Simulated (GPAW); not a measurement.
# Ballistic transport through a C3 chain between two Ag chains, from relaxation to T(E)

How well does a C3 chain between two Ag chains conduct once its atoms have relaxed, and how much do cheaper levels lose?

Main program and level: GPAW 26.7.0; GPAW LCAO, PAW setups; relaxation of the junction within the symmetry of its start, lead ends held, in the first sound run; inputs show where later runs differ.

Report form: the programs' logs are mostly left out.

## (1) Set-up

The cell holds 17 atoms: 14 Ag and 3 C. Its edges and angles: a = 9.000 Å, b = 9.000 Å, c = 40.978 Å, α = 90.0°, β = 90.0°, γ = 90.0°. Regions: left lead, 7 atoms (7 Ag); channel, 3 atoms (3 C); right lead, 7 atoms (7 Ag). Vacuum lies along a and b. The structure is stacked along c, and the current runs across the ab planes.

## (2) Relaxing the atoms

Transmission follows bond lengths closely, so the atoms between the held lead ends are relaxed first, within whatever symmetry the start has.

File run.py:

```python
import json
from ase import Atoms
from ase.constraints import FixAtoms
from ase.optimize import BFGS
from gpaw import GPAW, FermiDirac

device = Atoms(
    ['Ag', 'Ag', 'Ag', 'Ag', 'Ag', 'Ag', 'Ag', 'C', 'C', 'C', 'Ag', 'Ag', 'Ag', 'Ag', 'Ag', 'Ag', 'Ag'],
    positions=[
        [4.50000, 4.50000, 1.33000],
        [4.50000, 4.50000, 3.99000],
        [4.50000, 4.50000, 6.65000],
        [4.50000, 4.50000, 9.31000],
        [4.50000, 4.50000, 11.97000],
        [4.50000, 4.50000, 14.63000],
        [4.50000, 4.50000, 17.29000],
        [4.50000, 4.50000, 19.20420],
        [4.50000, 4.50000, 20.43420],
        [4.50000, 4.50000, 21.77420],
        [4.50000, 4.50000, 23.68840],
        [4.50000, 4.50000, 26.34840],
        [4.50000, 4.50000, 29.00840],
        [4.50000, 4.50000, 31.66840],
        [4.50000, 4.50000, 34.32840],
        [4.50000, 4.50000, 36.98840],
        [4.50000, 4.50000, 39.64840]],
    cell=[[9.0, 0.0, 0.0], [0.0, 9.0, 0.0], [0.0, 0.0, 40.9784]],
    pbc=True)

device.set_constraint(FixAtoms([0, 1, 2, 3, 4, 5, 11, 12, 13, 14, 15, 16]))
device.calc = GPAW(mode='lcao', basis='dzp', xc='PBE', h=0.18,
                   kpts={'size': (1, 1, 2), 'gamma': True},
                   symmetry={'tolerance': 1e-3, 'extra_ids': [1, 1, 1, 1, 1, 1, 0, 0, 0, 0, 0, 1, 1, 1, 1, 1, 1]},
                   occupations=FermiDirac(0.1), maxiter=250,
                   mixer=dict(beta=0.1, nmaxold=8, weight=100.0),
                   convergence=dict(density=0.0001), txt='relax.txt')
path = []
opt = BFGS(device, maxstep=0.15)
opt.attach(lambda: path.append((device.get_potential_energy(), device.positions.tolist(), device.get_forces().tolist())))
relaxed = bool(opt.run(fmax=0.05, steps=50))
json.dump(dict(relaxed=relaxed, path=path, positions=device.positions.tolist(), moments=device.get_magnetic_moments().tolist(),
               forces=device.get_forces(apply_constraint=False).tolist()), open('result.json', 'w'))
```

On the command line:

```console
> OMP_NUM_THREADS=1 OPENBLAS_NUM_THREADS=1 python run.py
```

Wall time 14 min (1 thread of Intel Xeon Platinum 8375C at 2.90GHz (Ice Lake), shared host); peak memory 2 GiB.

The steps of the relaxation:

```tsv
step	energy less that of the first step (eV)	largest force (eV/Å)
1	0.0000	6.8064
2	0.2586	10.4660
3	-0.2378	1.4205
4	-0.2724	0.8655
5	-0.2911	0.3842
6	-0.3041	0.0927
7	-0.3042	0.0715
8	-0.3044	0.0469
```

The atoms that moved most (Å):

```tsv
atom	dx	dy	dz	length
Ag7	0.000	0.000	-0.094	0.094
Ag11	0.000	0.000	0.080	0.080
C9	0.000	0.000	0.045	0.045
C8	0.000	0.000	-0.029	0.029
C10	0.000	0.000	0.009	0.009
```

The relaxation lowered the energy of the cell by 0.304 eV (energies extrapolated to zero smearing; the optimiser's log prints free energies). The largest force left on a free atom is 0.047 eV/Å.

## (3) GPAW, dzp

The script solves lead and junction separately, takes H and S in the orbital basis, and joins semi-infinite leads through their self-energies; the dzp basis is the working standard.

This step: GPAW LCAO, PAW setups; Landauer transmission from Green's functions with principal layers (ASE), zero bias (GPAW 26.7.0).

File run.py:

```python
import json
import numpy as np
from ase import Atoms
from ase.transport.calculators import TransportCalculator
from gpaw import GPAW, FermiDirac
from gpaw.lcao.tools import get_lcao_hamiltonian
from scipy.linalg import eigh

# The junction with lead layers at both ends, along the third cell vector
device = Atoms(
    ['Ag', 'Ag', 'Ag', 'Ag', 'Ag', 'Ag', 'Ag', 'C', 'C', 'C', 'Ag', 'Ag', 'Ag', 'Ag', 'Ag', 'Ag', 'Ag'],
    positions=[
        [4.50000, 4.50000, 1.33000],
        [4.50000, 4.50000, 3.99000],
        [4.50000, 4.50000, 6.65000],
        [4.50000, 4.50000, 9.31000],
        [4.50000, 4.50000, 11.97000],
        [4.50000, 4.50000, 14.63000],
        [4.50000, 4.50000, 17.19599],
        [4.50000, 4.50000, 19.17554],
        [4.50000, 4.50000, 20.47921],
        [4.50000, 4.50000, 21.78298],
        [4.50000, 4.50000, 23.76796],
        [4.50000, 4.50000, 26.34840],
        [4.50000, 4.50000, 29.00840],
        [4.50000, 4.50000, 31.66840],
        [4.50000, 4.50000, 34.32840],
        [4.50000, 4.50000, 36.98840],
        [4.50000, 4.50000, 39.64840]],
    cell=[[9.0, 0.0, 0.0], [0.0, 9.0, 0.0], [0.0, 0.0, 40.9784]],
    pbc=True)

# One principal layer of the lead: the first 4 atoms of the device
lead = Atoms(
    ['Ag', 'Ag', 'Ag', 'Ag'],
    positions=[
        [4.50000, 4.50000, 1.33000],
        [4.50000, 4.50000, 3.99000],
        [4.50000, 4.50000, 6.65000],
        [4.50000, 4.50000, 9.31000]],
    cell=[[9.0, 0.0, 0.0], [0.0, 9.0, 0.0], [0.0, 0.0, 10.64]],
    pbc=True)

settings = dict(mode='lcao', basis='dzp', xc='PBE', h=0.2,
                occupations=FermiDirac(0.1), maxiter=250,
                mixer=dict(beta=0.1, nmaxold=8, weight=100.0),
                convergence=dict(density=0.0001))
energies = np.arange(-2, 2 + 1e-9, 0.025)
eta = 0.0001
n1, n2 = 1, 1
# k and -k transmit alike, so half of the mesh across the current serves
mesh = [(i, j) for i in range(n1) for j in range(n2) if (i, j) <= (-i % n1, -j % n2)]
weights = np.array([1 if (i, j) == (-i % n1, -j % n2) else 2 for i, j in mesh]) / (n1 * n2)

# [... helper functions left out ...]
fermi_lead = ground_state(lead, (1, 1, 11), 'lead.txt')
fermi_device = ground_state(device, (1, 1, 2), 'device.txt')
# [... loop over the mesh left out, but for ...]
        # Shift the lead onto the potential of the device's first layer
        shift = ((H[:, 0, 0] - H0[:, 0, 0]) / S0[0, 0]).real.mean()
# [...]
kT = 8.617333e-5 * 300
bias = [0.1, 0.2, 0.5, 1.0, 1.5, 2.0]
# [... integrals and printing left out ...]
```

It took 2.3 min on 1 thread; peak memory 1.5 GiB.

This step gave:

```yaml
conductance: 0.007415 G₀
thermopower: 3.718 μV/K
largest_coupling_past_the_next_principal_layer: 3.56e-5 eV
largest_misfit_of_the_first_principal_layer: 0.1683 eV
shift_that_aligns_the_lead: -0.01984 eV
basis_functions_of_the_junction: 417
basis_functions_of_a_principal_layer: 108
transmission_at_the_fermi_level_one_spin: 0.007436
open_channels_of_the_lead_at_the_fermi_level_one_spin: 1
```

One spin. The transmission, zone mean by energy, zero at the Fermi level:

```tsv
energy (eV)	transmission, zone mean
-2.000	0.0793
-1.900	0.0272
-1.800	0.00562
-1.700	8.4e-4
-1.600	0
-1.500	8.3e-11
-1.400	8.3e-11
-1.300	7.9e-11
-1.200	4.4e-11
-1.100	5.4e-9
-1.075	7.5e-4
-1.000	2.9e-4
-0.900	0.00279
-0.800	0.00513
-0.700	0.00638
-0.600	0.00739
-0.500	0.00772
-0.400	0.00774
-0.300	0.00777
-0.200	0.00780
-0.100	0.00772
0.000	0.00744
0.100	0.00697
0.200	0.00640
0.300	0.00583
0.400	0.00531
0.500	0.00487
0.600	0.00452
0.700	0.00425
0.800	0.00405
0.900	0.00390
1.000	0.00379
1.100	0.00370
1.200	0.00363
1.300	0.00357
1.400	0.00352
1.500	0.00347
1.600	0.00343
1.700	0.00339
1.800	0.00335
1.900	0.00331
2.000	0.00327
```

Crossings of the lead's bands, unfolded to its shortest repeat. Open channels, zone mean against energy, zero at the Fermi level:

energy (eV), open channels, zone mean and a bar:
```
   -2.000       3.00 ##############################
   -1.900       3.00 ##############################
   -1.800       3.00 ##############################
   -1.700       1.00 ##########
   -1.600       0.00 
   -1.500       0.00 
   -1.400       0.00 
   -1.300       0.00 
   -1.200       0.00 
   -1.100       0.00 
   -1.000       1.00 ##########
   -0.900       1.00 ##########
   -0.800       1.00 ##########
   -0.700       1.00 ##########
   -0.600       1.00 ##########
   -0.500       1.00 ##########
   -0.400       1.00 ##########
   -0.300       1.00 ##########
   -0.200       1.00 ##########
   -0.100       1.00 ##########
    0.000       1.00 ##########
    0.100       1.00 ##########
    0.200       1.00 ##########
    0.300       1.00 ##########
    0.400       1.00 ##########
    0.500       1.00 ##########
    0.600       1.00 ##########
    0.700       1.00 ##########
    0.800       1.00 ##########
    0.900       1.00 ##########
    1.000       1.00 ##########
    1.100       1.00 ##########
    1.200       1.00 ##########
    1.300       1.00 ##########
    1.400       1.00 ##########
    1.500       1.00 ##########
    1.600       1.00 ##########
    1.700       1.00 ##########
    1.800       1.00 ##########
    1.900       1.00 ##########
    2.000       1.00 ##########
```

Not self-consistent under bias; the bias window is split evenly. Current through one cell, from the zero-bias transmission against bias:

```tsv
bias (V)	current through one cell, from the zero-bias transmission (μA)
0.100	0.0574
0.200	0.114
0.500	0.281
1.000	0.536
1.500	0.758
2.000	0.898
```

The transmission of the three most open eigenchannels by energy, zero at the Fermi level:

```tsv
energy (eV)	channel 1	channel 2	channel 3
-2.000	0.0517	0.0138	0.0138
-1.900	0.0199	0.00363	0.00363
-1.800	0.00554	4.0e-5	4.0e-5
-1.700	8.4e-4	8.9e-11	0
-1.600	0	0	0
-1.500	8.3e-11	0	0
-1.400	8.3e-11	0	0
-1.300	7.9e-11	0	0
-1.200	4.4e-11	0	0
-1.100	5.3e-9	8.5e-11	0
-1.000	2.9e-4	1.3e-11	0
-0.900	0.00279	6.9e-11	0
-0.800	0.00513	8.1e-11	0
-0.700	0.00638	8.5e-11	0
-0.600	0.00739	8.7e-11	0
-0.500	0.00772	8.9e-11	0
-0.400	0.00774	8.9e-11	0
-0.300	0.00777	9.0e-11	0
-0.200	0.00780	9.1e-11	0
-0.100	0.00772	9.1e-11	0
0.000	0.00744	9.2e-11	0
0.100	0.00697	9.2e-11	0
0.200	0.00640	9.2e-11	0
0.300	0.00583	9.3e-11	0
0.400	0.00531	9.3e-11	0
0.500	0.00487	9.3e-11	0
0.600	0.00452	9.3e-11	0
0.700	0.00425	9.3e-11	0
0.800	0.00405	9.3e-11	0
0.900	0.00390	9.3e-11	0
1.000	0.00379	9.2e-11	0
1.100	0.00370	9.2e-11	0
1.200	0.00363	9.2e-11	0
1.300	0.00357	9.1e-11	0
1.400	0.00352	9.1e-11	0
1.500	0.00347	9.0e-11	0
1.600	0.00343	8.9e-11	0
1.700	0.00339	8.8e-11	0
1.800	0.00335	8.7e-11	0
1.900	0.00331	8.6e-11	0
2.000	0.00327	8.4e-11	0
```

Couplings past the next layer reach 3.6e-5 eV, small enough to drop; the matrix elements of the cell's first layer differ from the bulk lead's by up to 0.17 eV. That layer keeps its own values in the calculation, and only beyond it is the lead taken as perfect. The Fermi levels of lead and junction count from different zeros of potential, one for each periodic cell; with both set to zero, the small remaining shift is what aligns them. By hand: G = 0.007415 × 77.48 μS = 0.575 μS, a resistance of 1741 kΩ; at 0.1 V a linear junction would pass 0.0575 μA, and the integral over the bias window gives 0.0574 μA. Mott's formula, S = -(π²/3)(k_B²T/e) d ln T/dE, has the prefactor 7.33 μV/K·eV at 300 K; T = 0.007527 at -0.025 eV and 0.007334 at 0.025 eV give a slope of -0.520 per eV and S = 3.81 μV/K, beside 3.72 μV/K from the thermal integral, which interpolates the same grid.

## (4) GPAW, szp: basis = "szp(dzp)"

One radial function a shell plus polarisation makes the matrices smaller; the question is what that costs.

run.py: that of step 3 with these lines changed.

```diff
@@ -43,3 +43,3 @@
 
-settings = dict(mode='lcao', basis='dzp', xc='PBE', h=0.2,
+settings = dict(mode='lcao', basis='szp(dzp)', xc='PBE', h=0.2,
                 occupations=FermiDirac(0.1), maxiter=250,
```

Run time: 1.8 min. Hardware: 1 thread; peak memory 1.4 GiB.

This step gave:

- conductance: 0.006672 G₀
- thermopower: 5.053 μV/K
- largest misfit of the first principal layer: 0.1706 eV
- shift that aligns the lead: -0.01345 eV
- basis functions of the junction: 237
- basis functions of a principal layer: 60
- transmission at the Fermi level (one spin): 0.006694

One spin. Transmission, zone mean against energy, zero at the Fermi level:

```tsv
energy (eV)	transmission, zone mean
-2.000	0.0751
-1.800	0.00593
-1.600	1.2e-6
-1.400	4.5e-11
-1.200	4.1e-11
-1.000	1.2e-4
-0.800	0.00321
-0.600	0.00586
-0.400	0.00684
-0.200	0.00714
-0.175	0.00715
0.000	0.00669
0.200	0.00552
0.400	0.00441
0.600	0.00362
0.800	0.00311
1.000	0.00279
1.200	0.00259
1.400	0.00244
1.600	0.00230
1.800	0.00218
2.000	0.00209
```

Crossings of the lead's bands, unfolded to its shortest repeat. Table of open channels, zone mean by energy, zero at the Fermi level:

energy (eV), open channels, zone mean and a bar:
```
   -2.000       3.00 ##############################
   -1.800       3.00 ##############################
   -1.600       1.00 ##########
   -1.400       0.00 
   -1.200       0.00 
   -1.000       1.00 ##########
   -0.800       1.00 ##########
   -0.600       1.00 ##########
   -0.400       1.00 ##########
   -0.200       1.00 ##########
    0.000       1.00 ##########
    0.200       1.00 ##########
    0.400       1.00 ##########
    0.600       1.00 ##########
    0.800       1.00 ##########
    1.000       1.00 ##########
    1.200       1.00 ##########
    1.400       1.00 ##########
    1.600       1.00 ##########
    1.800       1.00 ##########
    2.000       1.00 ##########
```

Not self-consistent under bias; the bias window is split evenly. The current through one cell, from the zero-bias transmission by bias:

```tsv
bias (V)	current through one cell, from the zero-bias transmission (μA)
0.100	0.0516
0.200	0.103
0.500	0.251
1.000	0.473
1.500	0.646
2.000	0.741
```

The transmission of the three most open eigenchannels by energy, zero at the Fermi level:

```tsv
energy (eV)	channel 1	channel 2	channel 3
-2.000	0.0510	0.0121	0.0121
-1.900	0.0202	0.00446	0.00446
-1.800	0.00494	4.9e-4	4.9e-4
-1.700	6.2e-4	3.3e-11	1.0e-11
-1.600	1.2e-6	3.2e-11	0
-1.500	4.4e-11	0	0
-1.400	4.5e-11	0	0
-1.300	4.5e-11	0	0
-1.200	4.1e-11	0	0
-1.100	0	0	0
-1.000	1.2e-4	4.7e-11	0
-0.900	0.00135	5.7e-11	0
-0.800	0.00321	6.1e-11	0
-0.700	0.00449	6.3e-11	0
-0.600	0.00586	6.4e-11	0
-0.500	0.00659	6.6e-11	0
-0.400	0.00684	6.7e-11	0
-0.300	0.00702	7.0e-11	0
-0.200	0.00714	7.2e-11	0
-0.100	0.00706	7.6e-11	0
0.000	0.00669	7.9e-11	0
0.100	0.00614	8.3e-11	0
0.200	0.00552	8.6e-11	0
0.300	0.00493	9.0e-11	0
0.400	0.00441	9.3e-11	0
0.500	0.00398	9.6e-11	0
0.600	0.00362	9.9e-11	0
0.700	0.00333	1.0e-10	0
0.800	0.00311	1.0e-10	0
0.900	0.00293	1.1e-10	0
1.000	0.00279	1.1e-10	0
1.100	0.00268	1.1e-10	0
1.200	0.00259	1.1e-10	0
1.300	0.00251	1.1e-10	0
1.400	0.00244	1.2e-10	0
1.500	0.00237	1.2e-10	0
1.600	0.00230	1.2e-10	0
1.700	0.00224	1.2e-10	0
1.800	0.00218	1.2e-10	0
1.900	0.00213	1.2e-10	0
2.000	0.00209	1.2e-10	0
```

The conductance, 0.00667 G₀, lies 10 % below that of the dzp run.

## (5) Minimal basis

The minimal basis is the cheapest rung: no second zeta and no polarisation.

run.py: that of step 4 with these lines changed.

```diff
@@ -43,3 +43,3 @@
 
-settings = dict(mode='lcao', basis='szp(dzp)', xc='PBE', h=0.2,
+settings = dict(mode='lcao', basis='sz(dzp)', xc='PBE', h=0.2,
                 occupations=FermiDirac(0.1), maxiter=250,
```

The job ended after 78 s (1 thread; peak memory 1.4 GiB).

This step gave:

```
conductance                                    : 0.003218 G₀
thermopower                                    : 9.502 μV/K
largest coupling past the next principal layer : 3.59e-5 eV
largest misfit of the first principal layer    : 0.08975 eV
shift that aligns the lead                     : -0.01647 eV
basis functions of the junction                : 180
basis functions of a principal layer           : 48
transmission at the Fermi level (one spin)     : 0.003224
```

One spin. The transmission, zone mean by energy, zero at the Fermi level:

```tsv
energy (eV)	transmission, zone mean
-2.000	0.172
-1.800	0.0425
-1.600	0.00106
-1.400	1.4e-11
-1.200	0
-1.000	1.8e-5
-0.800	0.00228
-0.600	0.00415
-0.500	0.00437
-0.400	0.00426
-0.200	0.00391
0.000	0.00322
0.200	0.00236
0.400	0.00170
0.600	0.00128
0.800	0.00105
1.000	9.2e-4
1.200	8.6e-4
1.400	8.5e-4
1.600	8.6e-4
1.800	8.9e-4
2.000	9.5e-4
```

The conductance, 0.00322 G₀, lies 57 % below that of the dzp run.

## (6) revPBE in the dzp basis: xc = "revPBE"

Back in the dzp basis, the functional changes from PBE to revPBE, to set the spread between functionals beside that between bases.

run.py: that of step 5 with these lines changed.

```diff
@@ -43,3 +43,3 @@
 
-settings = dict(mode='lcao', basis='sz(dzp)', xc='PBE', h=0.2,
+settings = dict(mode='lcao', basis='dzp', xc='revPBE', h=0.2,
                 occupations=FermiDirac(0.1), maxiter=250,
```

The job ended after 2.3 min (1 thread; peak memory 1.5 GiB).

This step gave:

```
conductance                                    : 0.007474 G₀
thermopower                                    : 3.584 μV/K
largest coupling past the next principal layer : 3.58e-5 eV
largest misfit of the first principal layer    : 0.1741 eV
shift that aligns the lead                     : -0.01337 eV
basis functions of the junction                : 417
basis functions of a principal layer           : 108
transmission at the Fermi level (one spin)     : 0.007495
```

One spin. Table of transmission, zone mean by energy, zero at the Fermi level:

```tsv
energy (eV)	transmission, zone mean
-2.000	0.0540
-1.900	0.0141
-1.800	0.00332
-1.700	1.2e-4
-1.600	7.2e-11
-1.500	8.5e-11
-1.400	8.5e-11
-1.300	7.9e-11
-1.200	3.3e-11
-1.100	9.9e-9
-1.075	7.0e-4
-1.000	3.1e-4
-0.900	0.00294
-0.800	0.00517
-0.700	0.00645
-0.600	0.00745
-0.500	0.00778
-0.400	0.00780
-0.300	0.00783
-0.200	0.00786
-0.100	0.00777
0.000	0.00750
0.100	0.00704
0.200	0.00649
0.300	0.00593
0.400	0.00542
0.500	0.00499
0.600	0.00465
0.700	0.00439
0.800	0.00419
0.900	0.00405
1.000	0.00394
1.100	0.00386
1.200	0.00380
1.300	0.00375
1.400	0.00370
1.500	0.00366
1.600	0.00362
1.700	0.00358
1.800	0.00354
1.900	0.00351
2.000	0.00348
```

The conductance, 0.00747 G₀, lies 0.8 % above that of the dzp run.

(Part 1 of 2 ends here.)

[Logs are printed without paths, hosts, clocks, repeated set-up lines and the standing remarks that a program may print on its own settings, such as how far it seeks lower states.]

[Hosts, paths, dates, database ids (printed as entryN), source tags and the programs' standing remarks are cut or masked in the printed files.]
